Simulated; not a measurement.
# 2H-TiBr2 monolayer in a perpendicular field, part 2 of 2

Wanted: the out-of-plane response of the 2H-TiBr2 monolayer. A positive field points along +c.

Plane-wave DFT, PBE-D3(BJ), built-in PAW (set soft_1); PAW set soft_1.

So far. Step 2 (Relaxing the slab): The lattice constant a goes from 3.614 to 3.423 Å.

### Step 3. Single point, field 0

A sawtooth potential applies the field, turning back in the middle of the vacuum. With the dipole correction the typed value is the field outside the slab. The induced dipole is small, so the SCF threshold is tight.

The cell differs from the one that the last finished run ended in (c 38.152 → 21.386 Å).

Input file input.yaml:

```yaml
crystal:
  lattice:
    - [3.4225016093, 0.0, 0.0]
    - [-1.7112508046, 2.9639733381, 0.0]
    - [0.0, 0.0, 21.3862367774]
  atoms:
    - { symbol: Br, position: [0.3333333333, 0.6666666667, 0.4208314017] }
    - { symbol: Ti, position: [0.0, 0.0, 0.5] }
    - { symbol: Br, position: [0.3333333333, 0.6666666667, 0.5791685983] }
kpoints:
  mp_grid: { grid: [18, 18, 1] }
  band_path:
    path: [[0, 0, 0], [0.5, 0, 0], [0.33333333, 0.33333333, 0], [0, 0, 0]]
    npoints: 16
hamiltonian:
  xc: pbe
  dispersion: d3bj
  pseudopotentials: { kind: paw, paw: { folder: soft_1 } }
scf:
  occupations: { method: fermi_dirac, width: 0.02585 }
  convergence: { dr2_threshold: 1.0e-10 }
efield:
  axis: 3
  dipole_correction: true
  ramp_position: 0.97
  ramp_width: 0.06
  amplitude: 0
output:
  dos: { projected: true, e_range: [-6, 5] }
  write_potential: true
  write_density: true
  volumetric_format: npy
  elf: true
```

Command:

```bash
$ dft run input.yaml --threads 2 --pin off --max-ram 3072MiB --backend cpu --events-out ev --progress --plain --runs-dir out
```

Numbers of over 12 decimals in the logs are rounded to 6 here.

Output:

```text
[...]
Crystal: 3 atoms, lattice volume = 216.946 Å³
Basis set: ecut = 420 eV, 4235 PW (Γ)
Bands: 17, of which v1, the nominal top of the filled ones, is band 13 counted from 1 (12 counted from 0)
Symmetry: 6 space group operations
k-points: 37 of 324 (time reversal used)
[...]
SCF iter   1: F=—  HF=-8070.664539 eV  |F-HF|=—  |Δ(HF+E_count)|=         —  Δρ=1.51e-2  dr2=1.91e0  ethr=3.10e-3  p=0.000 e·Å  D=1.30e-14 V/Å  ΔV_dip=-0.00 eV  dr2_dipole=1.14e-8  V_vac-E_F(+/−)=5.31/5.31 eV  ⟨swp⟩=9.7  Hψ=4181  notcnv=0
efield: sawtooth ramp at fractional position 0.9700 (set: `efield.ramp_position`, or a place that a band, a saddle search or an elastic batch's reference lends), width 0.0600; the density the first Hamiltonian is built on has a dipole p = 0.000 e·Å; the dipole correction subtracts the counter field D = 1.30e-14 V/Å, which shifts the + side's vacuum level by -0.00 eV against the − side's; the planar-averaged density in the ramp window peaks in size at 8.2e-7 e/Å³
[...]
SCF iter   2: F=—  HF=-8070.973639 eV  |F-HF|=—  |Δ(HF+E_count)|=   3.09e-1  Δρ=2.41e-2  dr2=3.94e0  ethr=3.10e-3  p=-0.000 e·Å  D=-6.89e-5 V/Å  ΔV_dip=0.00 eV  dr2_dipole=1.28e-7  V_vac-E_F(+/−)=1.56/1.56 eV  ⟨swp⟩=3.0  Hψ=1470  notcnv=0
[...]
SCF iter  11: F=-8070.267568 eV  HF=-8070.267568 eV  |F-HF|=7.91e-11  |Δ(HF+E_count)|=  1.31e-10  Δρ=1.68e-7  dr2=9.66e-11  ethr=1.00e-12  p=-0.000 e·Å  D=-6.36e-7 V/Å  ΔV_dip=0.00 eV  dr2_dipole=1.12e-12  V_vac-E_F(+/−)=3.47/3.47 eV  ⟨swp⟩=3.9  Hψ=2035  notcnv=0
SCF 1 converged in 11 iterations: F = -8070.267568 eV  dr2 = 9.66e-11
[...]
NSCF: frozen V_eff on 49 k-points
efield: sawtooth ramp at fractional position 0.9700 (kept from the solve that this one continues, or follows in the run), width 0.0600; the density the first Hamiltonian is built on has a dipole p = -0.000 e·Å; the dipole correction subtracts the counter field D = -6.36e-7 V/Å, which shifts the + side's vacuum level by +0.00 eV against the − side's; the planar-averaged density in the ramp window peaks in size at 9.9e-7 e/Å³
[...]
SCF converged after 11 iterations
Free energy (F): -8070.267568 eV
[...]
Internal energy: -8070.267568 eV  (E = F + TS)
E sigma→0 (E₀):  -8070.267568 eV
Fermi energy:    0.471579 eV
Dipole field:    D = 0.000001 V/Å  (p = 0.000001 e·Å, saw-weighted, corrected)
Work function:   Φ+ = 3.4727 eV   Φ− = 3.4727 eV
Levels:          The Fermi level and band energies are counted from a zero that moves with the ramp; work functions are not
[...]
--- Band table (eV; the first three rows and the last of 37) ---
  k-point 0: bands = [... 9 lower, -3.2474, -2.8348, -2.8348, -0.2000, 1.1145, 1.1145, 1.2638, 1.2638]
  k-point 1: bands = [... 9 lower, -3.2543, -2.9617, -2.8846, -0.2029, 1.0712, 1.1133, 1.2403, 1.3048]
  k-point 2: bands = [... 9 lower, -3.3045, -3.2754, -3.0209, -0.2256, 0.9899, 1.1163, 1.2119, 1.4142]
  k-point 36: bands = [... 9 lower, -5.3661, -5.2579, -3.9713, 0.1026, 1.1542, 1.6272, 1.9173, 2.3387]
```

Run time: 11 s. Hardware: 2 threads of Arm Neoverse V1, shared host; peak memory 0.46 GiB; 22 s of CPU time.

In the SCF lines HF is the Harris–Foulkes energy and dr2 the Hartree energy of the density residual, in eV; the loop may stop once dr2 is under the threshold and the program's other checks hold. Hψ counts applications of the Hamiltonian.

This step gave:

```
dipole along the normal            : 8.74e-7 e·Å
gap along the path                 : 0.7893 eV
smallest direct gap along the path : 1.052 eV
ionisation energy, upper face      : 3.842 eV
electron affinity, upper face      : 3.052 eV
gap, the smaller of path and mesh  : 0.7893 eV
```

Running mean over a fixed 2.5 Å (it still follows the layers) of the planar mean; the ramp of the sawtooth is left out. Electron's electrostatic potential energy less the Fermi level against z:

| z (Å) | electron's electrostatic potential energy less the Fermi level (eV) |
| --- | --- |
| 2.97 | 3.47 |
| 3.42 | 3.47 |
| 3.86 | 3.47 |
| 4.16 | 3.47 |
| 4.60 | 3.47 |
| 5.05 | 3.47 |
| 5.50 | 3.47 |
| 5.94 | 3.45 |
| 6.24 | 3.42 |
| 6.68 | 3.24 |
| 7.13 | 2.50 |
| 7.57 | 0.416 |
| 8.02 | -2.29 |
| 8.47 | -4.32 |
| 8.76 | -5.32 |
| 9.21 | -7.26 |
| 9.65 | -9.00 |
| 10.10 | -9.03 |
| 10.54 | -7.92 |
| 10.84 | -7.92 |
| 11.29 | -9.03 |
| 11.73 | -9.00 |
| 12.18 | -7.26 |
| 12.62 | -5.32 |
| 12.92 | -4.32 |
| 13.37 | -2.29 |
| 13.81 | 0.416 |
| 14.26 | 2.50 |
| 14.70 | 3.24 |
| 15.15 | 3.42 |
| 15.45 | 3.45 |
| 15.89 | 3.47 |
| 16.34 | 3.47 |
| 16.78 | 3.47 |
| 17.23 | 3.47 |
| 17.52 | 3.47 |
| 17.97 | 3.47 |
| 18.42 | 3.47 |

The density of states has structure finer than the step of the table below, so its rows give means over 0.25 eV, whole bins alone (the curve runs from -6 to 0.48 eV). Peaks (eV: height): -5.970: 9.55, -5.920: 7.72, -4.790: 10.1, -4.540: 7.13, -4.430: 18.2, -0.900: 4.63.

The density of states by energy, zero at the Fermi level of the run, which the smearing sets inside the gap; means over each step:

| energy (eV) | density of states (states/eV a cell) |
| --- | --- |
| -5.75 | 1.36 |
| -5.50 | 1.70 |
| -5.25 | 1.87 |
| -5.00 | 2.41 |
| -4.75 | 4.08 |
| -4.50 | 6.69 |
| -4.25 | 3.84 |
| -4.00 | 3.48 |
| -3.75 | 2.19 |
| -3.50 | 0.723 |
| -3.25 | 0.139 |
| -3.00 | 0 |
| -2.75 | 0 |
| -2.50 | 0 |
| -2.25 | 0 |
| -2.00 | 0 |
| -1.75 | 0 |
| -1.50 | 0 |
| -1.25 | 1.21 |
| -1.00 | 3.26 |
| -0.75 | 2.86 |
| -0.50 | 0.644 |
| -0.25 | 0.00614 |
| 0.00 | 0 |

Projected DOS per atom over height of the atomic layer and energy from the Fermi level. Layers: Br Ti Br from below.

Ten even steps from '0' (0.00 states/eV) to '9' (3.15 states/eV), each cell a mean:
```
010
000
000
030
090
050
000
000
000
000
000
000
000
000
313
515
929
515
313
202
202
414
```
Columns: height of the atomic layer (Å) from 9 to 12.4; rows upwards: energy from the Fermi level (eV) from -5.96 to 0.43.

Electronic bands along the path, in eV, zero at the Fermi level of the run, which the smearing sets inside the gap:

| point | band 10 | band 11 | band 12 | band 13 | band 14 | band 15 | band 16 | band 17 |
| --- | --- | --- | --- | --- | --- | --- | --- | --- |
| Γ | -3.72 | -3.31 | -3.31 | -0.67 | 0.64 | 0.64 | 0.79 | 0.79 |
| halfway | -4.52 | -4.00 | -3.86 | -0.96 | 0.58 | 0.76 | 0.92 | 1.31 |
| M | -4.54 | -4.45 | -4.04 | -1.27 | 1.14 | 1.17 | 1.44 | 1.60 |
| halfway | -5.11 | -5.02 | -4.44 | -0.81 | 0.92 | 1.32 | 1.32 | 1.68 |
| K | -5.84 | -5.73 | -4.44 | -0.37 | 0.68 | 1.16 | 1.45 | 1.87 |
| halfway | -4.75 | -4.26 | -4.18 | -0.90 | 0.46 | 0.91 | 0.97 | 1.49 |
| Γ | -3.72 | -3.31 | -3.31 | -0.67 | 0.64 | 0.64 | 0.79 | 0.79 |

Electrostatic potential energy in the ca plane at fractional y = 0.667, with atoms of Br within 0.2 Å of it. With pseudopotentials it is smooth inside the atoms' cores, unlike the true potential.

Values in eV, 5 rows by 16 columns, each cell a mean:
```
  4   4   4   4   4   4   3   1  -6  -6   1   3   4   4   4   4
  4   4   4   4   4   4   1  -4  -3  -3  -4   1   4   4   4   4
  4   4   4   4   4   3 -17 -43  -4  -4 -43 -17   3   4   4   4
  4   4   4   4   4   3 -24 -52  -6  -6 -52 -24   3   4   4   4
  4   4   4   4   4   4  -4 -16  -3  -3 -16  -4   4   4   4   4
```
Columns run along c (16.0 Å, from fractional 0.09 to 0.83 of the cell; values clipped at the 3rd and 97th percentile), rows up along a (3.4 Å). Atoms in or near the plane, at fractional coordinates: Br at (0.42, 0.33), Br at (0.58, 0.33).

ELF in the ca plane at fractional y = 0.667, with atoms of Br within 0.2 Å of it. It is the smooth field of the valence electrons, not physical close to the nuclei.

Values, 5 rows by 16 columns, each cell a mean:
```
0.00 0.00 0.00 0.00 0.00 0.02 0.12 0.22 0.12 0.12 0.22 0.12 0.02 0.00 0.00 0.00
0.00 0.00 0.00 0.00 0.01 0.12 0.49 0.62 0.21 0.21 0.62 0.49 0.12 0.01 0.00 0.00
0.00 0.00 0.00 0.00 0.03 0.43 0.84 0.59 0.48 0.48 0.59 0.84 0.43 0.03 0.00 0.00
0.00 0.00 0.00 0.00 0.04 0.48 0.81 0.34 0.51 0.51 0.34 0.81 0.48 0.04 0.00 0.00
0.00 0.00 0.00 0.00 0.01 0.25 0.74 0.80 0.33 0.33 0.80 0.74 0.25 0.01 0.00 0.00
```
Columns run along c (16.0 Å, from fractional 0.09 to 0.83 of the cell), rows up along a (3.4 Å). Atoms in or near the plane, at fractional coordinates: Br at (0.42, 0.33), Br at (0.58, 0.33).

Valence density in the ca plane at fractional y = 0.667, with atoms of Br within 0.2 Å of it. It is the smooth field of the valence electrons, not physical close to the nuclei.

Ten even steps from '0' (0.0 e/Å³) to '9' (1.1 e/Å³), each cell a mean:
```
00000000000000000011111232111110000000000000
00000000000000000001111233111110000000000000
00000000000000000112222222222221000000000000
00000000000000000247763211247763100000000000
00000000000000001499995212489897200000000000
00000000000000002692087312494079310000000000
00000000000000001596496312497488310000000000
00000000000000001379984211369985200000000000
00000000000000000124442222234432100000000000
```
Columns run along c (16.0 Å, from fractional 0.09 to 0.83 of the cell), rows up along a (3.4 Å). Atoms in or near the plane, at fractional coordinates: Br at (0.42, 0.33), Br at (0.58, 0.33).

The gap is 0.79 eV, with the valence edge 3.84 eV and the conduction edge 3.05 eV under the upper vacuum level.

### Step 4. Single point, field 0.1 V/Å

Changes to input.yaml since step 3:

```diff
@@ -24,7 +24,6 @@
   dipole_correction: true
-  ramp_position: 0.97
-  ramp_width: 0.06
-  amplitude: 0
+  ramp_position: 0.9486
+  ramp_width: 0.1029
+  amplitude: 0.1
 output:
-  dos: { projected: true, e_range: [-6, 5] }
   write_potential: true
@@ -32,2 +31 @@
   volumetric_format: npy
-  elf: true
```

Output:

```text
[...]
Crystal: 3 atoms, lattice volume = 216.946 Å³
Basis set: ecut = 420 eV, 4235 PW (Γ)
Bands: 17, of which v1, the nominal top of the filled ones, is band 13 counted from 1 (12 counted from 0)
Symmetry: 6 space group operations
k-points: 37 of 324 (time reversal used)
[...]
--- Band table (eV; the first three rows and the last of 37) ---
  k-point 0: bands = [... 9 lower, -3.2485, -2.8349, -2.8349, -0.2006, 1.1138, 1.1138, 1.2633, 1.2633]
  k-point 1: bands = [... 9 lower, -3.2554, -2.9618, -2.8846, -0.2036, 1.0705, 1.1127, 1.2397, 1.3043]
  k-point 2: bands = [... 9 lower, -3.3046, -3.2768, -3.0206, -0.2262, 0.9890, 1.1157, 1.2113, 1.4137]
  k-point 36: bands = [... 9 lower, -5.3670, -5.2580, -3.9716, 0.1020, 1.1536, 1.6266, 1.9166, 2.3381]
[key lines of the parts left out:]
SCF converged after 13 iterations
Free energy (F): -8070.269029 eV
Fermi energy:    0.470843 eV
Dipole field:    D = 0.024372 V/Å  (p = 0.029221 e·Å, saw-weighted, corrected)
```

The job ended after 12 s (2 threads; peak memory 0.44 GiB; 24 s of CPU time).

The dipole is 0.0292 e·Å, and the gap 0.789 eV.

### Step 5. Single point, field -0.1 V/Å

Changes to input.yaml since step 4:

```diff
@@ -26,3 +26,3 @@
   ramp_width: 0.1029
-  amplitude: 0.1
+  amplitude: -0.1
 output:
```

Output:

```text
[...]
Crystal: 3 atoms, lattice volume = 216.946 Å³
Basis set: ecut = 420 eV, 4235 PW (Γ)
Bands: 17, of which v1, the nominal top of the filled ones, is band 13 counted from 1 (12 counted from 0)
Symmetry: 6 space group operations
k-points: 37 of 324 (time reversal used)
[...]
--- Band table (eV; the first three rows and the last of 37) ---
  k-point 0: bands = [... 9 lower, -3.2483, -2.8348, -2.8348, -0.2005, 1.1140, 1.1140, 1.2634, 1.2634]
  k-point 1: bands = [... 9 lower, -3.2553, -2.9617, -2.8844, -0.2034, 1.0706, 1.1129, 1.2399, 1.3044]
  k-point 2: bands = [... 9 lower, -3.3045, -3.2767, -3.0205, -0.2261, 0.9891, 1.1158, 1.2115, 1.4138]
  k-point 36: bands = [... 9 lower, -5.3668, -5.2579, -3.9715, 0.1021, 1.1537, 1.6267, 1.9168, 2.3383]
[key lines of the parts left out:]
SCF converged after 12 iterations
Free energy (F): -8070.269029 eV
Fermi energy:    0.470991 eV
Dipole field:    D = -0.024373 V/Å  (p = -0.029221 e·Å, saw-weighted, corrected)
```

Run time: 12 s. Hardware: 2 threads; peak memory 0.44 GiB; 23 s of CPU time.

The dipole is -0.0292 e·Å, and the gap 0.789 eV.

### Step 6. Response, atoms held

This step: plane-wave DFT, PBE-D3(BJ), built-in PAW (set soft_1); response to a field along the normal, atoms held; PAW set soft_1.

The dipoles give the slope, and the difference of two potentials shows where the field is screened.

This step gave:

| Quantity | Value |
| --- | --- |
| equivalent conductor thickness p/(ε₀AE) | 5.212 Å |
| distance between the outer atoms | 3.386 Å |

Table of dipole of the cell by applied field:

| applied field (V/Å) | dipole of the cell (e·Å) |
| --- | --- |
| -0.1000 | -0.0292 |
| 0.0000 | 8.7e-7 |
| 0.1000 | 0.0292 |

Local field over the applied field, running mean. From the potentials at -0.1 and 0.1 V/Å; running mean over 2.5 Å. Table of local field over applied field by z:

| z (Å) | local field over applied field |
| --- | --- |
| 4.5 | 0.999 |
| 5.0 | 0.996 |
| 5.5 | 0.989 |
| 6.0 | 0.970 |
| 6.5 | 0.921 |
| 7.0 | 0.818 |
| 7.5 | 0.664 |
| 8.0 | 0.489 |
| 8.5 | 0.316 |
| 9.0 | 0.186 |
| 9.5 | 0.122 |
| 10.0 | 0.109 |
| 10.5 | 0.109 |
| 11.0 | 0.109 |
| 11.5 | 0.110 |
| 12.0 | 0.131 |
| 12.5 | 0.210 |
| 13.0 | 0.353 |
| 13.5 | 0.530 |
| 14.0 | 0.702 |
| 14.5 | 0.847 |
| 15.0 | 0.936 |
| 15.5 | 0.976 |
| 16.0 | 0.991 |
| 16.5 | 0.997 |
| 17.0 | 0.999 |

Electrons, planar mean, per unit field. The induced electron density by z:

z (Å), induced electron density (e/Å³ per V/Å) and a bar from the least value:
```
      4.5    0.00001 ###############
      5.0    0.00002 ###############
      5.5    0.00005 ###############
      6.0    0.00014 ###############
      6.5    0.00038 ################
      7.0    0.00100 ###################
      7.5    0.00235 #########################
      8.0    0.00363 ##############################
      8.5    0.00198 #######################
      9.0    0.00106 ###################
      9.5   -0.00006 ##############
     10.0   -0.00128 #########
     10.5    0.00008 ###############
     11.0    0.00008 ###############
     11.5    0.00130 ####################
     12.0   -0.00037 #############
     12.5   -0.00111 ##########
     13.0   -0.00254 ####
     13.5   -0.00351 
     14.0   -0.00198 ######
     14.5   -0.00081 ###########
     15.0   -0.00030 #############
     15.5   -0.00011 ##############
     16.0   -0.00004 ###############
     16.5   -0.00001 ###############
     17.0   -0.00001 ###############
```

The smaller of the gaps on the path and on the k-mesh, counted as 0 under 0.03 eV. The gap stays at 0.789 eV for applied field from -0.1 to 0.1 V/Å.

By hand: between -0.1 and 0.1 V/Å the dipole changes by 0.05844 e·Å, a slope of 0.2922 e·Å²/V. A perfect conductor of thickness t has p = ε₀AEt, so t = 180.95 × 0.2922 / 10.144 = 5.21 Å (e/ε₀ = 180.95 V·Å, A in Å²).

The induced dipole is that of a conductor 5.21 Å thick.

### Step 7. What came out

```yaml
gap_without_field: 0.789 eV
ionisation_energy_upper_face: 3.84 eV
electron_affinity_upper_face: 3.05 eV
equivalent_conductor_thickness_atoms_held: 5.21 Å
```

In words: The induced dipole equals that of a perfect conductor 5.21 Å thick, while the outer atoms lie 3.39 Å apart; an out-of-plane ε follows only once a thickness t is chosen, by 1 − 1/ε = 5.21 Å / t. The gap stays within 0.01 eV of 0.79 eV over the fields run, up to 0.1 V/Å in size. Semilocal functionals give gaps that are too small, and excitons are not included. Spin-orbit coupling is left out.

[Logs are printed without paths, hosts, clocks, repeated set-up lines and the standing remarks that a program may print on its own settings, such as how far it seeks lower states.]

[Hosts, paths, dates, database ids (printed as entryN), source tags and the programs' standing remarks are cut or masked in the printed files.]

[Maps of the electrostatic potential energy from the program leave out the sawtooth potential of an applied field or a dipole correction, so their vacuum need not be flat; planar profiles and work functions include it.]

[The density of states shown here was stored with 400 of the rows of the run's finer table, so its peaks can read low, often by over a quarter, or be missed, and its means over a window can be off by a tenth or more.]
